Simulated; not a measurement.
# Ta chain started as a dimerised line: period, moment and channels by functional

How many channels does the Ta chain started as a dimerised line carry, and how sure is the answer?

Method: DFT PBE, plane waves, PAW; relaxation of a chain's period, in the first sound run; inputs show where later runs differ.

This is a report of a sequence of runs, with most program output left out.

## Step 1: Starting point

The cell holds 2 atoms: 2 Ta. Its edges and angles: a = 7.500 Å, b = 7.500 Å, c = 6.460 Å, α = 90.0°, β = 90.0°, γ = 90.0°. Vacuum lies along a and b. The structure's axis is c.

As a file:

```cif
data_structure
_symmetry_space_group_name_H-M 'P 1'
_symmetry_Int_Tables_number 1
_cell_length_a 7.5000
_cell_length_b 7.5000
_cell_length_c 6.4600
_cell_angle_alpha 90.000
_cell_angle_beta 90.000
_cell_angle_gamma 90.000
_cell_volume 363.37
loop_
_atom_site_label
_atom_site_type_symbol
_atom_site_fract_x
_atom_site_fract_y
_atom_site_fract_z
_atom_site_occupancy
Ta1 Ta 0.50000 0.50000 0.00000 1
Ta2 Ta 0.50000 0.50000 0.45000 1
```

## Step 2: Relaxing the period, level PBE, cutoff 420 eV

Band widths follow the bond lengths, so the chain is relaxed first. The atoms and the third cell vector are free; the box across stays fixed as vacuum. Moments are seeded so that a magnetic state can form if it lies lower. A Fermi-Dirac smearing is set since the result may be a metal. The pressure printed is a third of the stress's trace over the whole box, vacuum included; only the stress along the axis is relaxed.

Contents of input.yaml:

```yaml
crystal:
  lattice:
    - [7.5, 0.0, 0.0]
    - [0.0, 7.5, 0.0]
    - [0.0, 0.0, 6.46]
  atoms:
    - { symbol: Ta, position: [0.5, 0.5, 0.0], spin: 2.0 }
    - { symbol: Ta, position: [0.5, 0.5, 0.45], spin: 2.0 }
magnetization:
  spin_polarized: true
kpoints:
  mp_grid: { grid: [1, 1, 13] }
scf:
  occupations: { method: fermi_dirac, width: 0.05 }
hamiltonian:
  xc: pbe
relax:
  cell: { fix: [a, b, alpha, beta, gamma] }
  max_steps: 60
```

Command:

```sh
> dft run input.yaml --threads 4 --pin off --max-ram 8192MiB --backend cpu --events-out ev --progress --plain --runs-dir out
```

Wall time 38 s (4 threads of Intel Xeon 6975P-C (Granite Rapids), shared host); peak memory 0.72 GiB; 76 s of CPU time.

Relaxation path:

```
step  energy less that of the first step (eV)  largest force component (eV/Å)  pressure (GPa)  volume (Å³)
   1                                   0.0000                          0.4750           -1.14       363.37
   2                                  -0.4705                          2.0863           -2.02       345.70
   3                                  -1.5824                          3.0042           -2.31       327.71
   4                                  -1.9652                          4.8970            0.47       317.25
   5                                  -2.5059                          1.3882           -1.51       299.99
   6                                  -2.7234                          0.4185           -0.37       282.13
   7                                  -2.7270                          0.0037           -0.15       281.08
   8                                  -2.7272                          0.0144           -0.20       281.84
   9                                  -2.7272                          0.0004           -0.20       281.68
 10*                                  -2.7264                          0.0012           -0.20       281.68
```

Relaxation steps marked * repeat the geometry before them on a plane-wave basis chosen anew for their cell, so energy and pressure can jump there.

The run keeps the 16 symmetry operations that it works with, so distortions that break them were not tested.

| cell as run | before | after | change |
| --- | --- | --- | --- |
| c (Å) | 6.460 | 5.008 | -22.5 % |

The atoms that moved most (Å, along periodic axes as changes of fractional coordinates times the final cell, across vacuum about the mean position):

```
atom     dx     dy      dz  length
 Ta1  0.000  0.000   0.049   0.049
 Ta2  0.000  0.000  -0.049   0.049
```

The relaxed structure:

```xyz
2
Lattice="7.5000 0.0000 0.0000 0.0000 7.5000 0.0000 0.0000 0.0000 5.0076" Properties=species:S:1:pos:R:3
Ta    3.7500    3.7500    0.0491
Ta    3.7500    3.7500    2.2043
```

This step gave:

| Property | Result |
| --- | --- |
| energy at zero smearing | -19854.6042 eV |
| total moment | 1.975 μB |
| absolute moment | 2.030 μB |
| cell length along the wire | 5.008 Å |

Site moment by atom:

```
atom  site moment (μB)
 Ta1             0.357
 Ta2             0.357
```

The cell's length comes to 5.008 Å with an absolute moment of 2.03 μB a cell. That is -22 % against the start, more than a small adjustment.

The cell shrank by 22.5 % in its periodic edges. First to last step the energy falls by 2.726 eV, across changes of basis; the largest move, 0.049 Å, is that of Ta1 and 1 other atom alike.

## Step 3: The perfect wire, level PBE, cutoff 420 eV

This step: DFT PBE, plane waves, PAW; channels and complex bands of a perfect chain.

At the relaxed period the Bloch states of the perfect chain are found at each energy: those that move forward count the open channels, and those that decay describe how a disturbance dies away inside the wire itself. An energy step of 0.035 eV is under the 0.039 eV that the program asks for its thermal average at 300 K.

Contents of input.yaml:

```yaml
crystal:
  lattice:
    - [7.5, 0.0, 0.0]
    - [0.0, 7.5, 0.0]
    - [0.0, 0.0, 5.007608211]
  atoms:
    - { symbol: Ta, position: [0.5, 0.5, 0.009808663], spin: 0.36 }
    - { symbol: Ta, position: [0.5, 0.5, 0.440191337], spin: 0.36 }
magnetization:
  spin_polarized: true
kpoints:
  mp_grid: { grid: [1, 1, 16] }
  band_path: { path: ["Γ", Z], npoints: 60 }
scf:
  occupations: { method: fermi_dirac, width: 0.05 }
hamiltonian:
  xc: pbe
output:
  transmission:
    e_range: [-2, 2]
    de: 0.035
    kmesh: [1, 1]
    reduced_basis: true
    leads: [[0, 0]]
  dos: { projected: true, e_range: [-6, 4] }
  write_potential: true
  write_density: true
  volumetric_format: npy
  elf: true
```

The job ended after 2.2 min (4 threads; peak memory 0.86 GiB).

Numbers from this step:

```yaml
energy_at_zero_smearing: -19854.6043 eV
channels_at_the_energy_nearest_the_fermi_level_spin_up: 0
channels_at_the_energy_nearest_the_fermi_level_spin_down: 0
conductance_of_the_lead_as_this_run_defines_it: 0.002887 G₀
slowest_decay_in_the_lead_at_the_energy_nearest_the_fermi_level: 0.1053 Å⁻¹
band_gap: 0.302 eV
```

Open channels of the lead against energy, zero at the Fermi level:

```
energy (eV)  spin up  spin down
      -2.00        4          3
      -1.90        4          3
      -1.79        3          3
      -1.69        3          3
      -1.58        3          3
      -1.48        3          3
      -1.37        3          4
      -1.23        2          4
      -1.12        0          4
      -1.02        0          3
      -0.92        0          4
      -0.81        0          4
      -0.70        0          2
      -0.60        1          0
      -0.49        2          0
      -0.39        2          0
      -0.28        2          0
      -0.18        1          0
      -0.07        0          0
      -0.01        0          0
       0.07        0          0
       0.17        0          1
       0.28        0          2
       0.38        2          2
       0.48        2          2
       0.59        2          2
       0.69        2          1
       0.80        4          0
       0.91        4          2
       1.01        4          4
       1.11        5          4
       1.22        5          3
       1.36        5          3
       1.47        3          3
       1.57        2          3
       1.68        2          3
       1.78        0          3
       1.89        0          3
       1.99        0          3
```

Spin up; the slowest values at each energy, most degenerate partners merged, listed up to 1.5 1/Å. The Im kz of the slowest decaying states by energy, zero at the Fermi level:

| energy (eV) | decay 1 (Å⁻¹) | decay 2 (Å⁻¹) | decay 3 (Å⁻¹) | decay 4 (Å⁻¹) |
| --- | --- | --- | --- | --- |
| -2.000 | 0.728 | 0.748 | 1.13 | 1.21 |
| -1.790 | 0.0184 | 0.676 | 0.696 | 1.10 |
| -1.615 | 0.0612 | 0.628 | 0.649 | 1.08 |
| -1.405 | 0.0550 | 0.563 | 0.586 | 1.05 |
| -1.195 | 0.0689 | 0.486 | 0.511 | 1.02 |
| -0.985 | 0.0878 | 0.136 | 0.390 | 0.420 |
| -0.810 | 0.112 | 0.164 | 0.277 | 0.317 |
| -0.600 | 0.0438 | 0.125 | 0.183 | 0.932 |
| -0.390 | 0.126 | 0.191 | 0.898 | 1.02 |
| -0.215 | 0.121 | 0.192 | 0.868 | 0.994 |
| -0.005 | 0.105 | 0.168 | 0.172 | 0.186 |
| 0.205 | 0.0750 | 0.170 | 0.217 | 0.221 |
| 0.415 | 0.141 | 0.224 | 0.233 | 0.746 |
| 0.590 | 0.0946 | 0.210 | 0.222 | 0.706 |
| 0.800 | 0.164 | 0.181 | 0.651 | 0.847 |
| 1.010 | 0.0131 | 0.0704 | 0.587 | 0.813 |
| 1.185 | 0.0448 | 0.518 | 0.783 | 1.02 |
| 1.395 | 0.0552 | 0.372 | 0.746 | 0.992 |
| 1.605 | 0.0552 | 0.0584 | 0.319 | 0.707 |
| 1.815 | 0.0462 | 0.125 | 0.127 | 0.127 |

Spin down; the slowest values at each energy, most degenerate partners merged, listed up to 1.5 1/Å. The Im kz of the slowest decaying states by energy, zero at the Fermi level:

```
energy (eV)  decay 1 (Å⁻¹)  decay 2 (Å⁻¹)  decay 3 (Å⁻¹)  decay 4 (Å⁻¹)
     -2.000          0.386          0.874          0.899           1.17
     -1.790          0.310          0.835          0.861           1.15
     -1.615          0.230          0.801          0.827           1.13
     -1.405         0.0423          0.757          0.784           1.10
     -1.195          0.709          0.737           1.08           1.14
     -0.985          0.657          0.687           1.05           1.12
     -0.810          0.609          0.641           1.02           1.10
     -0.600         0.0481          0.112          0.545          0.579
     -0.390         0.0977          0.146          0.469          0.507
     -0.215          0.114          0.160          0.391          0.435
     -0.005          0.122          0.168          0.263          0.323
      0.205          0.116           0.12          0.167          0.870
      0.415          0.109          0.156          0.833          0.936
      0.590         0.0906          0.138          0.800          0.911
      0.800         0.0453         0.0985          0.114          0.136
      1.010          0.190          0.191          0.713          0.847
      1.185          0.202          0.210          0.670          0.818
      1.395         0.0532          0.190          0.206          0.612
      1.605         0.0658          0.149          0.174          0.539
      1.815         0.0675         0.0899          0.427          0.707
```

The electronic bands at the labelled points (eV, zero at the Fermi level):

```
  point  up 13  up 14  up 15  up 16  down 11  down 12  down 13  down 14
      Γ  -0.64  -0.59   1.41   1.41    -2.01    -1.40     0.15     0.23
halfway  -0.45  -0.41   0.65   1.24    -1.55    -1.00     0.36     0.43
      Z  -0.18  -0.15   0.70   0.70    -0.81    -0.81     0.67     0.72
```

Spin density in the ca plane at fractional y = 0.500, with atoms of Ta within 0.2 Å of it.

Ten even steps from '0' (-0.01 e/Å³) to '9' (0.19 e/Å³), each cell a mean:
```
00000000000000
00000000000000
00000000000000
00000000000000
11111111000001
21111111100011
43222342100013
85223685100025
74101474000014
31000131000001
42000242000002
95212695100016
64223563100014
22212222100012
11111111100011
11111100000000
00000000000000
00000000000000
00000000000000
00000000000000
```
Columns run along c (5.0 Å), rows up along a (7.5 Å). Atoms in or near the plane, at fractional coordinates: Ta at (0.01, 0.50), Ta at (0.44, 0.50).

ELF in the ca plane at fractional y = 0.500, with atoms of Ta within 0.2 Å of it. It is the smooth field of the valence electrons, not physical close to the nuclei.

Values, 20 rows by 14 columns, each cell a mean:
```
0.08 0.07 0.06 0.06 0.06 0.08 0.08 0.06 0.03 0.01 0.01 0.01 0.03 0.06
0.11 0.14 0.15 0.16 0.15 0.14 0.11 0.06 0.04 0.02 0.02 0.02 0.04 0.07
0.15 0.24 0.31 0.33 0.30 0.22 0.14 0.09 0.06 0.05 0.04 0.05 0.06 0.09
0.20 0.34 0.47 0.51 0.45 0.31 0.19 0.12 0.10 0.11 0.11 0.10 0.10 0.13
0.23 0.40 0.57 0.64 0.55 0.37 0.21 0.15 0.16 0.21 0.23 0.20 0.16 0.15
0.19 0.37 0.59 0.67 0.55 0.33 0.18 0.15 0.20 0.32 0.38 0.30 0.19 0.15
0.19 0.28 0.49 0.60 0.45 0.25 0.18 0.16 0.21 0.37 0.48 0.34 0.19 0.17
0.51 0.43 0.40 0.44 0.39 0.44 0.52 0.47 0.29 0.36 0.49 0.33 0.31 0.49
0.60 0.65 0.47 0.32 0.51 0.65 0.61 0.71 0.50 0.35 0.46 0.34 0.55 0.70
0.10 0.52 0.52 0.28 0.57 0.44 0.09 0.50 0.56 0.35 0.44 0.35 0.60 0.42
0.35 0.61 0.50 0.29 0.56 0.57 0.36 0.63 0.55 0.35 0.45 0.35 0.60 0.59
0.66 0.58 0.41 0.37 0.44 0.60 0.67 0.65 0.39 0.35 0.48 0.33 0.44 0.67
0.29 0.30 0.43 0.53 0.40 0.29 0.29 0.26 0.22 0.37 0.49 0.34 0.22 0.27
0.17 0.32 0.55 0.65 0.52 0.29 0.16 0.14 0.20 0.35 0.44 0.33 0.19 0.14
0.22 0.40 0.59 0.66 0.57 0.36 0.20 0.15 0.18 0.26 0.30 0.25 0.18 0.15
0.22 0.37 0.53 0.58 0.51 0.35 0.20 0.14 0.13 0.15 0.16 0.14 0.13 0.14
0.18 0.28 0.38 0.42 0.37 0.27 0.16 0.10 0.08 0.07 0.07 0.07 0.08 0.11
0.13 0.18 0.22 0.24 0.22 0.18 0.12 0.07 0.04 0.03 0.03 0.03 0.05 0.08
0.10 0.10 0.10 0.09 0.10 0.10 0.09 0.06 0.03 0.02 0.01 0.02 0.03 0.06
0.08 0.06 0.04 0.04 0.04 0.06 0.08 0.06 0.03 0.01 0.01 0.01 0.03 0.06
```
Columns run along c (5.0 Å), rows up along a (7.5 Å). Atoms in or near the plane, at fractional coordinates: Ta at (0.01, 0.50), Ta at (0.44, 0.50).

Valence density in the ca plane at fractional y = 0.500, with atoms of Ta within 0.2 Å of it. It is the smooth field of the valence electrons, not physical close to the nuclei.

Ten even steps from '0' (0.0 e/Å³) to '9' (4.3 e/Å³), each cell a mean:
```
00000000000000
00000000000000
00000000000000
00000000000000
00000000000000
00000000000000
00000000000000
32111232000012
97313797300138
89526989510169
99425999410159
64212464100025
11000110000001
00000000000000
00000000000000
00000000000000
00000000000000
00000000000000
00000000000000
00000000000000
```
Columns run along c (5.0 Å), rows up along a (7.5 Å). Atoms in or near the plane, at fractional coordinates: Ta at (0.01, 0.50), Ta at (0.44, 0.50).

By hand: the program gives 3.9771 × 10^11 S/m² over the cell's cross-section of 56.25 Å² = 5.625 × 10^-19 m², so one cell conducts 2.237 × 10^-7 S. Divided by G0 = 2e²/h = 7.748 × 10^-5 S this is 0.00289 G0, a resistance of 4470 kΩ.

At the computed energy nearest the Fermi level there are 0 spin-up and 0 spin-down channels, and the thermal average gives 0.00289 G₀; the gap is 0.30 eV.

## Step 4: Relaxation of atoms and period

This step: DFT RPBE, plane waves, PAW; relaxation of a chain's period.

The relaxation is repeated under another functional. RPBE strengthens the exchange enhancement and tends to longer, weaker bonds than PBE.

input.yaml, the sections that differ from step 3:

```yaml
crystal:
  lattice:
    - [7.5, 0.0, 0.0]
    - [0.0, 7.5, 0.0]
    - [0.0, 0.0, 6.46]
  atoms:
    - { symbol: Ta, position: [0.5, 0.5, 0.0], spin: 2.0 }
    - { symbol: Ta, position: [0.5, 0.5, 0.45], spin: 2.0 }
kpoints:
  mp_grid: { grid: [1, 1, 13] }
hamiltonian:
  xc: rpbe
relax:
  cell: { fix: [a, b, alpha, beta, gamma] }
  max_steps: 60
# magnetization, scf: as in step 3
# output: removed
```

The job ended after 32 s (4 threads; peak memory 0.71 GiB).

Relaxation path:

```
step  energy less that of the first step (eV)  largest force component (eV/Å)  pressure (GPa)  volume (Å³)
   1                                   0.0000                          0.4484           -1.02       363.37
   2                                  -0.3180                          1.8346           -1.80       345.67
   3                                  -1.2235                          2.4748           -1.82       327.79
   4                                  -2.0240                          0.7888           -0.75       309.71
   5                                  -2.2553                          0.2227           -0.53       292.35
   6                                  -2.2137                          0.6899            0.83       274.64
   7                                  -2.2843                          0.4344           -0.43       285.92
   8                                  -2.2896                          0.0231           -0.21       284.63
   9                                  -2.2896                          0.0080           -0.18       284.34
 10*                                  -2.2888                          0.0087           -0.18       284.34
```

Relaxation steps marked * repeat the geometry before them on a plane-wave basis chosen anew for their cell, so energy and pressure can jump there. Relaxation step 6 was tried and not accepted.

Forces are held to the 16 operations that the run works with; a distortion that breaks them can't arise in this run.

| cell as run | before | after | change |
| --- | --- | --- | --- |
| c (Å) | 6.460 | 5.055 | -21.8 % |

The atoms that moved most (Å, along periodic axes as changes of fractional coordinates times the final cell, across vacuum about the mean position):

```
atom     dx     dy      dz  length
 Ta1  0.000  0.000   0.057   0.057
 Ta2  0.000  0.000  -0.057   0.057
```

The relaxed structure:

```
Ta
1.0
     7.50000    0.00000    0.00000
     0.00000    7.50000    0.00000
     0.00000    0.00000    5.05493
Ta
2
Cartesian
  3.7500 3.7500 0.0565
  3.7500 3.7500 2.2182
```

The cell's length comes to 5.055 Å, +0.9 % against the first run, with an absolute moment of 2.06 μB a cell. That is -22 % against the start, more than a small adjustment.

## Step 5: The perfect wire, level RPBE, cutoff 420 eV

This step: DFT RPBE, plane waves, PAW; channels and complex bands of a perfect chain.

The channels are counted again under RPBE, at the period that it gave.

Contents of input.yaml:

```yaml
crystal:
  lattice:
    - [7.5, 0.0, 0.0]
    - [0.0, 7.5, 0.0]
    - [0.0, 0.0, 5.0549291513]
  atoms:
    - { symbol: Ta, position: [0.5, 0.5, 0.011177841], spin: 0.36 }
    - { symbol: Ta, position: [0.5, 0.5, 0.438822159], spin: 0.36 }
magnetization:
  spin_polarized: true
kpoints:
  mp_grid: { grid: [1, 1, 16] }
  band_path: { path: ["Γ", Z], npoints: 60 }
scf:
  occupations: { method: fermi_dirac, width: 0.05 }
hamiltonian:
  xc: rpbe
output:
  transmission:
    e_range: [-2, 2]
    de: 0.035
    kmesh: [1, 1]
    reduced_basis: true
    leads: [[0, 0]]
  dos: { projected: true, e_range: [-6, 4] }
```

Run time: 2.3 min. Hardware: 4 threads; peak memory 1 GiB.

At the computed energy nearest the Fermi level there are 0 spin-up and 0 spin-down channels, and the thermal average gives 3.3e-4 G₀; the gap is 0.42 eV.

Between step 3 and this run (RPBE and another cell) the value for the conductance of the lead as this run defines it moves from 0.00289 G₀ to 3.3e-4 G₀ (-89 %).

(Continued in part 2 of 3.)

[Logs are printed without paths, hosts, clocks, repeated set-up lines and the standing remarks that a program may print on its own settings, such as how far it seeks lower states.]

[Hosts, paths, dates, database ids (printed as entryN), source tags and the programs' standing remarks are cut or masked in the printed files.]
